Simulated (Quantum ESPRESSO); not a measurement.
# Wannier-interpolated electron–phonon scattering in Ag (Fm-3m), part 2 of 4

Aim: the electron–phonon coupling and the phonon-limited resistivity of Ag (Fm-3m), by Wannier interpolation to fine meshes.

Quantum ESPRESSO 7.5; DFT PBEsol, scalar-relativistic, plane waves, PseudoDojo 0.4.1 norm-conserving pseudopotentials.

So far. Step 2 (Relaxation): The volume ends at 16.67 Å³ an atom, -2.2 % from the start. Step 3 (Ground state): The Fermi level lies at 17.67 eV and the pressure is -0.075 GPa.

**4. Phonons on the coarse mesh (continued)**

Frequencies at the irreducible wavevectors:

| q1 | q2 | q3 | star | mode 1 (cm⁻¹) | mode 2 (cm⁻¹) | mode 3 (cm⁻¹) |
| --- | --- | --- | --- | --- | --- | --- |
| 0 | 0 | 0 | 1 | -23.6 | -23.6 | -23.6 |
| 0 | 0 | 0.25 | 8 | 48.1 | 48.1 | 126 |
| 0 | 0 | 0.5 | 4 | 75 | 75 | 177.6 |
| 0 | 0.25 | 0.25 | 6 | 78.5 | 78.5 | 128.1 |
| 0 | 0.25 | 0.5 | 24 | 94.2 | 112.9 | 162 |
| 0 | 0.25 | -0.25 | 12 | 73.6 | 115.1 | 152 |
| 0 | 0.5 | 0.5 | 3 | 114.5 | 114.5 | 174.8 |
| 0.25 | 0.5 | -0.25 | 6 | 110.6 | 144.5 | 144.5 |

The lowest mode off the zone centre lies at 48.1 cm⁻¹ and the highest of all solved modes at 178 cm⁻¹, so the solved wavevectors are stable. The acoustic modes at the centre lie within 24 cm⁻¹ of zero before the sum rule is imposed.

**5. Bands for the check**

Bands on a path serve later as the test of the Wannier interpolation; inside the frozen window, points that lie on the coarse mesh match by construction, and those between them test it.

The input, bands.in:

```
 &control
    calculation='bands',
    prefix='x',
    outdir='./tmp',
    pseudo_dir='./pseudo',
    verbosity='high',
 /
 &system
    ibrav=0,
    nat=1,
    ntyp=1,
    ecutwfc=82.0,
    occupations='smearing',
    smearing='mv',
    degauss=0.02,
    nbnd=32,
 /
 &electrons
    conv_thr=1.0d-10,
 /
ATOMIC_SPECIES
 Ag    107.8682  Ag.upf
CELL_PARAMETERS angstrom
     0.000000000    2.027343600    2.027343600
     2.027343600    0.000000000    2.027343600
     2.027343600    2.027343600    0.000000000
ATOMIC_POSITIONS crystal
 Ag     0.000000000   0.000000000   0.000000000
K_POINTS crystal
42
 0.37500000 0.37500000 0.75000000 0.02380952
 0.34821429 0.34821429 0.69642857 0.02380952
 0.32142857 0.32142857 0.64285714 0.02380952
 0.29464286 0.29464286 0.58928571 0.02380952
[the list of k-points goes on]
```

Command:

```
OMP_NUM_THREADS=1 mpirun -n 8 pw.x -nk 8 -in bands.in > bands.out
```

Log:

```text
[banner, memory and clock lines left out]
[...]
number of Kohn-Sham states=           32
```

Wall time 8.8 s (8 MPI ranks of Arm Neoverse N1, shared host).

**6. States on the coarse mesh**

Wannier functions need the states on a full uniform k mesh, and the couplings need it to be a multiple of the q mesh.

The input, nscf.in:

```
 &control
    calculation='nscf',
    prefix='x',
    outdir='./tmp',
    pseudo_dir='./pseudo',
    verbosity='high',
 /
 &system
    ibrav=0,
    nat=1,
    ntyp=1,
    ecutwfc=82.0,
    occupations='smearing',
    smearing='mv',
    degauss=0.02,
    nbnd=32,
 /
 &electrons
    conv_thr=1.0d-11,
 /
ATOMIC_SPECIES
 Ag    107.8682  Ag.upf
CELL_PARAMETERS angstrom
     0.000000000    2.027343600    2.027343600
     2.027343600    0.000000000    2.027343600
     2.027343600    2.027343600    0.000000000
ATOMIC_POSITIONS crystal
 Ag     0.000000000   0.000000000   0.000000000
K_POINTS crystal
512
 0.00000000 0.00000000 0.00000000 0.00195312
 0.00000000 0.00000000 0.12500000 0.00195312
 0.00000000 0.00000000 0.25000000 0.00195312
 0.00000000 0.00000000 0.37500000 0.00195312
[the list of k-points goes on]
```

Command:

```
OMP_NUM_THREADS=1 mpirun -n 8 pw.x -nk 8 -in nscf.in > nscf.out
```

Log:

```text
[banner, memory and clock lines left out]
[...]
number of Kohn-Sham states=           32
     the Fermi energy is    17.6454 ev
```

Elapsed: 51 s, on 8 MPI ranks; 6 min of CPU time.

Numbers from this step:

```
Fermi energy : 17.65 eV
```

**7. Wannier functions and couplings**

Projections Ag s, p, d start 9 Wannier functions; states up to 2.5 eV over the Fermi level are frozen, and the projected functions are kept without the localisation step. Hamiltonian, force constants and couplings go to real space.

The input, epw1.in:

```
--
 &inputepw
    prefix='x',
    outdir='./tmp',
    dvscf_dir='./save',
    elph=.true.,
    etf_mem=1,
    nbndsub=9,
    bands_skipped='exclude_bands = 1-4',
    use_ws=.true.,
    vme='wannier',
    asr_typ='crystal',
    nk1=8,
    nk2=8,
    nk3=8,
    nq1=4,
    nq2=4,
    nq3=4,
    amass(1)=107.8682,
    epwwrite=.true.,
    epwread=.false.,
    wannierize=.true.,
    num_iter=0,
    dis_win_max=57.67,
    dis_froz_max=20.171,
    proj(1)='Ag:s;p;d',
    wdata(1)='dis_num_iter = 600',
    wdata(2)='guiding_centres = .true.',
    wdata(3)='num_print_cycles = 50',
    wdata(4)='dis_mix_ratio = 0.7',
    band_plot=.true.,
    filkf='path.dat',
    filqf='path.dat',
    fsthick=100.0,
    efermi_read=.true.,
    fermi_energy=17.6711,
 /
```

Command:

```
OMP_NUM_THREADS=1 mpirun -n 8 epw.x -nk 8 -in epw1.in > epw1.out
```

Log:

```text
[the first part of the log is left out]
     Number of WS vectors for phonons       93
     Number of WS vectors for electron-phonon       93
     Maximum number of cores for efficient parallelization       93
     Inside velocity step 1
     Velocity matrix elements calculated
     Writing Hamiltonian, Dynamical matrix and EP vertex in Wann rep to file
     ===================================================================
     Memory usage:  VmHWM =       281Mb
                   VmPeak =       750Mb
     ===================================================================
     Using q-mesh file: path.dat
     WARNING: q-point weigths do not add up to 1 [loadqmesh_serial]
     Size of q point mesh for interpolation:         42
     Using k-mesh file: path.dat
     WARNING: k-point weigths do not add up to 1 [loadkmesh_para]
     Size of k point mesh for interpolation:         42
     Fermi energy coarse grid =  17.645378 eV
     ===================================================================
     Fermi energy is read from the input file: Ef =  17.671100 eV
     ===================================================================
     Skipping    4 occupied bands:
     The Fermi level will be determined with  11.00000 electrons
              ibndmin =     1  ebndmin =     9.752 eV
              ibndmax =     9  ebndmax =    42.751 eV
     Number of ep-matrix elements per pool :         1458 ~=   11.39 Kb (@ 8 bytes/ DP)
     We only need to compute       42 q-points
     ===================================================================
     Memory usage:  VmHWM =       281Mb
                   VmPeak =       750Mb
     ===================================================================
```

Elapsed: 9.6 min, on 8 MPI ranks.

Numbers from this step:

| Item | Value |
| --- | --- |
| r.m.s. error of the interpolated bands from 2 eV under to 1 eV over the Fermi level | 13.5 meV |
| largest error in that range | 25.5 meV |
| lowest interpolated frequency on the path | 0 cm⁻¹ |

Electronic bands along the path, in eV, zero at the Fermi level; # counts the bands kept:

```csv
point,#3,#4,#5,#6,#7,#8,#9,#10
K,-4.00,-3.41,-2.89,4.41,5.41,7.37,13.02,17.12
halfway,-4.54,-4.06,-4.05,-2.36,11.93,12.34,18.78,20.96
Γ,-4.74,-4.74,-3.64,-3.64,16.29,19.96,19.96,19.96
halfway,-4.53,-4.53,-3.51,-3.51,11.39,16.88,20.00,20.00
L,-4.76,-2.81,-2.81,-0.44,3.81,15.50,18.24,18.24
0.56 of the way,-4.46,-3.98,-2.89,2.84,4.25,11.92,12.23,19.26
W,-5.04,-3.64,-2.59,6.11,6.11,7.21,8.40,23.11
halfway,-3.61,-3.18,-2.59,3.16,7.06,9.17,9.46,19.29
X,-2.84,-2.59,-2.59,1.61,6.99,10.86,10.86,17.44
```

The same for Wannier interpolation:

```csv
point,#3,#4,#5,#6,#7,#8,#9
K,-4.00,-3.41,-2.89,4.76,5.73,9.33,14.11
Γ,-4.74,-4.74,-3.64,-3.64,25.08,25.08,25.08
L,-4.76,-2.81,-2.81,-0.44,4.31,20.08,20.08
W,-5.04,-3.64,-2.59,6.63,6.63,7.49,12.61
X,-2.84,-2.59,-2.59,1.61,8.24,11.09,11.09
```

The first set of electronic bands as a text plot (rows in eV, shown from -7.9 to 8.0 only):

```
    7.7 |*****                                        *
    7.0 |                              *               **********
    6.3 |  *                                           **
    5.7 |**                                           *
    5.0 |                               *            *   *
    4.4 |**                              **     *****     **
    3.7 |                                  *****   **
    3.0 |                                         *         *
    2.4 |  *                                                 **
    1.7 |   **                                  **             **
    1.0 |                                      *
    0.4 |     *                               *
   -0.3 |                                  ***
   -1.0 |      *                         **
   -1.6 |       **                      *
   -2.3 |         *                    *               **********
   -2.9 |***       ***                *****************     *****
   -3.6 |*********    *****************       **   **********
   -4.3 |**   ***********       ******         ****      ***
   -4.9 |  ************************   ************ ******
   -5.6 |**********                             ************
   -6.3 |*         ***             *************          *******
   -6.9 |             *         ***
   -7.6 |              *********
         K                 Γ               L            W       X
```

The phonon branches at the labelled points (cm⁻¹):

| point | branch 1 | branch 2 | branch 3 |
| --- | --- | --- | --- |
| K | 104 | 137 | 159 |
| halfway | 60 | 91 | 139 |
| Γ | 0 | 0 | 0 |
| halfway | 54 | 54 | 128 |
| L | 79 | 79 | 179 |
| 0.56 of the way | 95 | 122 | 163 |
| W | 113 | 146 | 146 |
| halfway | 115 | 125 | 168 |
| X | 117 | 117 | 176 |

The phonon branches as a text plot (rows in cm⁻¹):

```
    175 |                               ********             ****
    168 |                              *        **          *
    161 |*                                        ***     **
    153 | * ****                      *              *   *
    146 | **    **                  **                ***
    138 |*        *                                  *   *
    131 |   **                     *               **     **
    123 |     *    **                             *         ***
    116 |      *                                       **********
    108 |            *            *             **   **
    101 |**     **                             *   **
     93 |  *      *   *         **                *
     86 |   **                                ****
     78 |     **   **                   *******
     71 |       **     **      *       *
     63 |            *              ***
     56 |         *   *            *
     49 |          **    *    *   *
     41 |            * **
     34 |             *         **
     26 |              ****  * *
     19 |                *    *
     11 |                 *  *
      4 |                  **
         K                 Γ               L            W       X
```

Near the Fermi level the interpolated bands miss those of pw.x by 14 meV r.m.s. and 26 meV at most, each level matched to the nearest interpolated one; the r.m.s. value is under the 60 meV set for going on.

**8. Coupling and Tc: fine k 20×20×20, q 10×10×10, width 0.15 eV, window 0.61 eV**

The couplings are interpolated to a fine mesh near the Fermi level; their sum gives α²F and λ, and the linearised gap equation gives Tc.

The input, a2f-1.in:

```
--
 &inputepw
    prefix='x',
    outdir='./tmp',
    dvscf_dir='./save',
    elph=.true.,
    etf_mem=1,
    nbndsub=9,
    bands_skipped='exclude_bands = 1-4',
    use_ws=.true.,
    vme='wannier',
    asr_typ='crystal',
    nk1=8,
    nk2=8,
    nk3=8,
    nq1=4,
    nq2=4,
    nq3=4,
    amass(1)=107.8682,
    epwwrite=.false.,
    epwread=.true.,
    wannierize=.false.,
    nkf1=20,
    nkf2=20,
    nkf3=20,
    nqf1=10,
    nqf2=10,
    nqf3=10,
    mp_mesh_k=.true.,
    ephwrite=.true.,
    eliashberg=.true.,
    liso=.true.,
    limag=.true.,
    tc_linear=.true.,
    tc_linear_solver='lapack',
    fsthick=0.61,
    degaussw=0.15,
    degaussq=0.5,
    nqstep=500,
    muc=0.13,
    wscut=0.3,
    nsiter=500,
    nstemp=7,
    temps=0.5 1.0 2.0 4.0 8.0 16.0 32.0,
 /
```

Command:

```
OMP_NUM_THREADS=1 mpirun -n 8 epw.x -nk 8 -in a2f-1.in > a2f-1.out
```

Log:

```text
[the first part of the log is left out]
                  Fermi level (eV) =    0.177486928678653D+02
     DOS(states/spin/eV/Unit Cell) =    0.931486036740567D-01
            Electron smearing (eV) =    0.150000000000000D+00
                 Fermi window (eV) =    0.610000000000000D+00
     Finish writing .ephmat files
     ===================================================================
     Memory usage:  VmHWM =        47Mb
                   VmPeak =       523Mb
     ===================================================================
     Finish writing dos file x.dos
     Finish writing phdos files x.phdos and x.phdos_proj
     ===================================================================
     Solve isotropic Eliashberg equations
     ===================================================================
     Finish reading freq file
                  Fermi level (eV) =     1.7748692868E+01
     DOS(states/spin/eV/Unit Cell) =     9.3148603674E-02
            Electron smearing (eV) =     1.5000000000E-01
                 Fermi window (eV) =     6.1000000000E-01
     Nr irreducible k-points within the Fermi shell =        43 out of       256
           1 bands within the Fermi window
     Finish reading egnv file
     Max nr of q-points =       226
     Finish reading ikmap files
     Start reading .ephmat files
     Finish reading .ephmat files
     a2f file is not found to estimate initial gap: calculating a2f files
     Finish reading a2f file
     Electron-phonon coupling strength =    0.1301893
     Estimated Tc using McMillan expression = ******** K for muc =   0.1300
     Estimated Tc using Allen-Dynes modified McMillan expression = ******** K
     Estimated Tc using SISSO machine learning model = ******** K
     Estimated w_log =  12.8011 meV
     Estimated BCS superconducting gap using McMillan Tc = ******** meV
     Start: Solving (isotropic) linearized Eliashberg equation with solver = lapack
     For the first Temp.    0.50  K
       Total number of frequency points nsiw(     1) =   1108
       Cutoff frequency wscut =     0.3001
     Superconducting transition temp. Tc is the one which has Max. eigenvalue close to 1
      -----------------------------------------------------------------
             Temp.       Max.         nsiw     wscut    Nr. of iters
             (K)       eigenvalue    (itemp)   (eV)      to Converge
      -----------------------------------------------------------------
             0.50      0.2149370     1108      0.3001        1
             1.00      0.1855772      554      0.3002        1
             2.00      0.1547009      277      0.3005        1
             4.00      0.1222494      139      0.3021        1
             8.00      0.0877533       69      0.3010        1
            16.00      0.0528401       35      0.3075        1
            32.00      0.0219629       17      0.3032        1
      -----------------------------------------------------------------
     Finish: Solving (isotropic) linearized Eliashberg equation
```

Run time: 3.3 min. Hardware: 8 MPI ranks; 23 min of CPU time.

Numbers from this step:

```
coupling constant λ                  : 0.1302
log mean phonon energy ħω_log        : 12.80 meV
density of states at the Fermi level : 0.09315 states/eV a spin and cell
Fermi level on the fine mesh         : 17.75 eV
```

The a2F has structure finer than the step of the table below, so its rows give means over 1 meV, whole bins alone (the curve runs from 0.049 to 24.3 meV). Peaks (meV: height): 11.2: 0.0951, 13.1: 0.0727, 15.9: 0.110, 19.6: 0.104.

The a2F by phonon energy; means over each step:

phonon energy (meV), a2F and a bar:
```
        1      0.000 
        2      0.000 
        3      0.001 
        4      0.005 ##
        5      0.006 ##
        6      0.008 ##
        7      0.014 ####
        8      0.019 ######
        9      0.024 #######
       10      0.049 ###############
       11      0.083 ##########################
       12      0.061 ###################
       13      0.066 #####################
       14      0.061 ###################
       15      0.056 ##################
       16      0.096 ##############################
       17      0.049 ###############
       18      0.068 #####################
       19      0.077 ########################
       20      0.088 ############################
       21      0.040 #############
       22      0.014 ####
       23      0.001
```

λ = 0.130 and ħω_log = 12.8 meV. λ lies under μ*(1 + 0.62 λ), so McMillan's formula has no transition, whatever the log prints for it. The eigenvalue stays under 1 down to 0.5 K.

(Continued in part 3 of 4.)

[The logs of pw.x and epw.x are selected lines.]

[Logs are printed without paths, hosts, clocks, repeated set-up lines and the standing remarks that a program may print on its own settings, such as how far it seeks lower states.]

[Hosts, paths, dates, database ids (printed as entryN), source tags and the programs' standing remarks are cut or masked in the printed files.]
